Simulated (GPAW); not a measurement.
# 2H-TiCl2 monolayer in an electric field, part 3 of 3

How does 2H-TiCl2 monolayer screen a perpendicular field?

GPAW 26.7.0; GPAW, PAW setups; layer in a repeated cell with vacuum, relaxation of atoms and in-plane cell (the session's first sound run).

So far, dipole along the normal (e·Å): step 2 (relaxing the atoms) -4.1e-4; step 4 (In a field) -0.0474; step 5 (field on) -0.0237.

### 7. Field on

Level of this step: GPAW, PAW setups; slab in vacuum (GPAW).

run.py

```python
import json
import numpy as np
from ase import Atoms
from gpaw import GPAW, PW
from gpaw.external import ConstantElectricField

slab = Atoms(
    ['Cl', 'Ti', 'Cl'],
    positions=[
        [-0.00000, 1.88930, 9.00000],
        [-0.00000, -0.00000, 10.58613],
        [-0.00000, 1.88930, 12.17226]],
    cell=[[3.27236, 0.0, 0.0], [-1.63618, 2.83395, 0.0], [0.0, 0.0, 21.1723]],
    pbc=[True, True, False])

slab.calc = GPAW(mode=PW(400), xc='PBE', kpts={'size': (9, 9, 1), 'gamma': True},
                 occupations={'name': 'fermi-dirac', 'width': 0.05}, nbands='160%',
                 convergence={'density': 1e-05}, maxiter=200,
                 poissonsolver={'dipolelayer': 'xy'},
                 external=ConstantElectricField(0.05, [0, 0, 1]),
                 symmetry={'tolerance': 1e-3}, txt='slab.txt')
result = {}
energy = slab.get_potential_energy()
fermi = slab.calc.get_fermi_level()
v = slab.calc.get_electrostatic_potential().mean((0, 1)) - fermi
n = slab.calc.get_pseudo_density().mean((0, 1))
L = slab.cell[2, 2]
z = np.arange(len(v)) * L / len(v)
low, high = slab.positions[:, 2].min(), slab.positions[:, 2].max()
below, above = np.interp([low - 6.8, high + 6.8], z, v)
slopes = [np.interp(x, z, np.gradient(v, z)) for x in (low - 6.8, high + 6.8)]
eps = np.array([[slab.calc.get_eigenvalues(k, s) for k in range(len(slab.calc.get_ibz_k_points()))]
                for s in range(slab.calc.get_number_of_spins())]) - fermi
top, bottom = eps[eps < 0].max(), eps[eps > 0].min()
dipole = slab.get_dipole_moment()[2]
print(f'energy {energy:.4f} eV, Fermi level {fermi:.4f} eV, dipole {dipole:.5f} e A')
print(f'potential 6.8 A off the faces, from the Fermi level: lower {below:.4f} eV, upper {above:.4f} eV')
print(f'slope of the potential there: lower {slopes[0]:.5f}, upper {slopes[1]:.5f} eV/A')
print(f'nearest levels on the mesh: {top:.4f} and {bottom:.4f} eV')
print('magnetic moment', round(slab.get_magnetic_moment(), 3))
result.update(energy=energy, fermi=fermi, dipole=dipole, below=below, above=above, slopes=slopes, edges=[top, bottom],
              z=z.tolist(), v=v.tolist(), n=n.tolist(), positions=slab.positions.tolist(),
              forces=slab.get_forces(apply_constraint=False).tolist(), moments=slab.get_magnetic_moments().tolist())
json.dump(result, open('result.json', 'w'))
```

The run is started by

```console
$ OMP_NUM_THREADS=1 OPENBLAS_NUM_THREADS=1 python run.py
```

Output:

```text
energy -14.7295 eV, Fermi level -0.6030 eV, dipole 0.01184 e A
potential 6.8 A off the faces, from the Fermi level: lower 3.9474 eV, upper 3.7164 eV
slope of the potential there: lower -0.00003, upper 0.00003 eV/A
nearest levels on the mesh: -0.4190 and 0.5021 eV
magnetic moment 0.0
```

Wall time 71 s (1 thread of Arm Neoverse V1, shared host); peak memory 0.25 GiB.

### 8. Field on

run.py, as its differences from that of step 7:

```diff
@@ -19,3 +19,3 @@
                  poissonsolver={'dipolelayer': 'xy'},
-                 external=ConstantElectricField(0.05, [0, 0, 1]),
+                 external=ConstantElectricField(0.1, [0, 0, 1]),
                  symmetry={'tolerance': 1e-3}, txt='slab.txt')
```

Output:

```text
energy -14.7304 eV, Fermi level -0.6034 eV, dipole 0.02368 e A
potential 6.8 A off the faces, from the Fermi level: lower 4.0634 eV, upper 3.6013 eV
slope of the potential there: lower -0.00003, upper 0.00003 eV/A
nearest levels on the mesh: -0.4190 and 0.5020 eV
magnetic moment 0.0
```

Run time: 70 s. Hardware: 1 thread; peak memory 0.25 GiB.

The dipole is now 0.0237 e Å, against -4.1e-4 in the run without a field.

### 9. In a field

run.py, as its differences from that of step 8:

```diff
@@ -19,3 +19,3 @@
                  poissonsolver={'dipolelayer': 'xy'},
-                 external=ConstantElectricField(0.1, [0, 0, 1]),
+                 external=ConstantElectricField(0.2, [0, 0, 1]),
                  symmetry={'tolerance': 1e-3}, txt='slab.txt')
```

Output:

```text
energy -14.7340 eV, Fermi level -0.6048 eV, dipole 0.04738 e A
potential 6.8 A off the faces, from the Fermi level: lower 4.2964 eV, upper 3.3720 eV
slope of the potential there: lower -0.00003, upper 0.00003 eV/A
nearest levels on the mesh: -0.4187 and 0.5017 eV
magnetic moment 0.0
```

Elapsed: 67 s, on 1 thread; peak memory 0.25 GiB.

The dipole is now 0.0474 e Å, against -4.1e-4 in the run without a field.

### 10. In a field

run.py, as its differences from that of step 9:

```diff
@@ -19,3 +19,3 @@
                  poissonsolver={'dipolelayer': 'xy'},
-                 external=ConstantElectricField(0.2, [0, 0, 1]),
+                 external=ConstantElectricField(0.3, [0, 0, 1]),
                  symmetry={'tolerance': 1e-3}, txt='slab.txt')
```

Output:

```text
energy -14.7399 eV, Fermi level -0.6072 eV, dipole 0.07109 e A
potential 6.8 A off the faces, from the Fermi level: lower 4.5310 eV, upper 3.1438 eV
slope of the potential there: lower -0.00003, upper 0.00003 eV/A
nearest levels on the mesh: -0.4183 and 0.5012 eV
magnetic moment 0.0
```

Wall time 67 s (1 thread); peak memory 0.25 GiB.

The dipole is now 0.0711 e Å, against -4.1e-4 in the run without a field.

### 11. The series

The members are put on one axis.

This step: induced dipole against applied field (GPAW 26.7.0).

The dipole along the normal by field:

```
field (V/Å)  dipole along the normal (e·Å)
     -0.200                        -0.0474
     -0.100                        -0.0237
     -0.050                        -0.0118
      0.000                        -4.1e-4
      0.050                         0.0118
      0.100                         0.0237
      0.200                         0.0474
      0.300                         0.0711
```

### 12. A changed run

One more run, with changed settings.

This step: GPAW, PAW setups; slab in vacuum (GPAW 26.7.0).

run.py, as its differences from that of step 10:

```diff
@@ -4,3 +4,2 @@
 from gpaw import GPAW, PW
-from gpaw.external import ConstantElectricField
 
@@ -17,5 +16,4 @@
                  occupations={'name': 'fermi-dirac', 'width': 0.05}, nbands='160%',
-                 convergence={'density': 1e-05}, maxiter=200,
+                 convergence={'density': 1e-05}, maxiter=75,
                  poissonsolver={'dipolelayer': 'xy'},
-                 external=ConstantElectricField(0.3, [0, 0, 1]),
                  symmetry={'tolerance': 1e-3}, txt='slab.txt')
@@ -29,4 +27,4 @@
 low, high = slab.positions[:, 2].min(), slab.positions[:, 2].max()
-below, above = np.interp([low - 6.8, high + 6.8], z, v)
-slopes = [np.interp(x, z, np.gradient(v, z)) for x in (low - 6.8, high + 6.8)]
+below, above = np.interp([low - 1.0, high + 1.0], z, v)
+slopes = [np.interp(x, z, np.gradient(v, z)) for x in (low - 1.0, high + 1.0)]
 eps = np.array([[slab.calc.get_eigenvalues(k, s) for k in range(len(slab.calc.get_ibz_k_points()))]
@@ -36,3 +34,3 @@
 print(f'energy {energy:.4f} eV, Fermi level {fermi:.4f} eV, dipole {dipole:.5f} e A')
-print(f'potential 6.8 A off the faces, from the Fermi level: lower {below:.4f} eV, upper {above:.4f} eV')
+print(f'potential 1.0 A off the faces, from the Fermi level: lower {below:.4f} eV, upper {above:.4f} eV')
 print(f'slope of the potential there: lower {slopes[0]:.5f}, upper {slopes[1]:.5f} eV/A')
```

Output:

```text
energy -14.7293 eV, Fermi level -0.6029 eV, dipole -0.00041 e A
potential 1.0 A off the faces, from the Fermi level: lower 2.2178 eV, upper 2.2259 eV
slope of the potential there: lower -5.65769, upper 5.65859 eV/A
nearest levels on the mesh: -0.4191 and 0.5021 eV
magnetic moment 0.0
```

It took 20 s on 1 thread; peak memory 0.18 GiB.

The run finished. A setting was moved off its sound value on purpose, so it serves as a test and not as the result.

The fault put into the input: the potential probed 1 A off the face (probe = 1.0).

### 13. Outcome

```
work function, upper and lower face (Fermi level placed in the gap by the smearing) : 3.836 and 3.828 eV
ionisation energy from the upper face (highest filled level on the mesh)            : 4.25 eV
electron affinity from the upper face (lowest empty Kohn-Sham level on the mesh)    : 3.33 eV
dipole along the normal                                                             : -4.1e-4 e Å
induced dipole per field                                                            : 0.237 e Å per V/Å
out-of-plane polarisability per area, α/(ε0 A)                                      : 4.62 Å
```

What this shows: The field induces 0.237 e Å per V/Å, a polarisable thickness α/(ε0 A) of 4.62 Å beside 3.17 Å between the outermost nuclei. A perfect conductor would give the distance between its two image planes; a dielectric of thickness t gives t(1 - 1/ε). The levels nearest the Fermi level on the mesh lie 0.921 eV apart, so the slab is gapped there: the smearing puts the Fermi level inside the gap, and from either face the ionisation energy is the work function plus 0.42 eV. Both are Kohn-Sham levels on the mesh, and semilocal gaps are too small, so the affinity tends to come out too large and the ionisation energy too small. The induced dipole is linear in the field over this range. The starting lattice was a guess from atomic radii; the relaxation moved it by -3 %. The small printed dipole stands for a step of 7.9 meV from the lower to the upper face, and the probes find 8.3 meV; values this small are near the numerical noise of both. The layer's cell and atoms come from the relaxation; spin-orbit coupling and temperature are left out.

[Logs are printed without paths, hosts, clocks, repeated set-up lines and the standing remarks that a program may print on its own settings, such as how far it seeks lower states.]

[Hosts, paths, dates, database ids (printed as entryN), source tags and the programs' standing remarks are cut or masked in the printed files.]
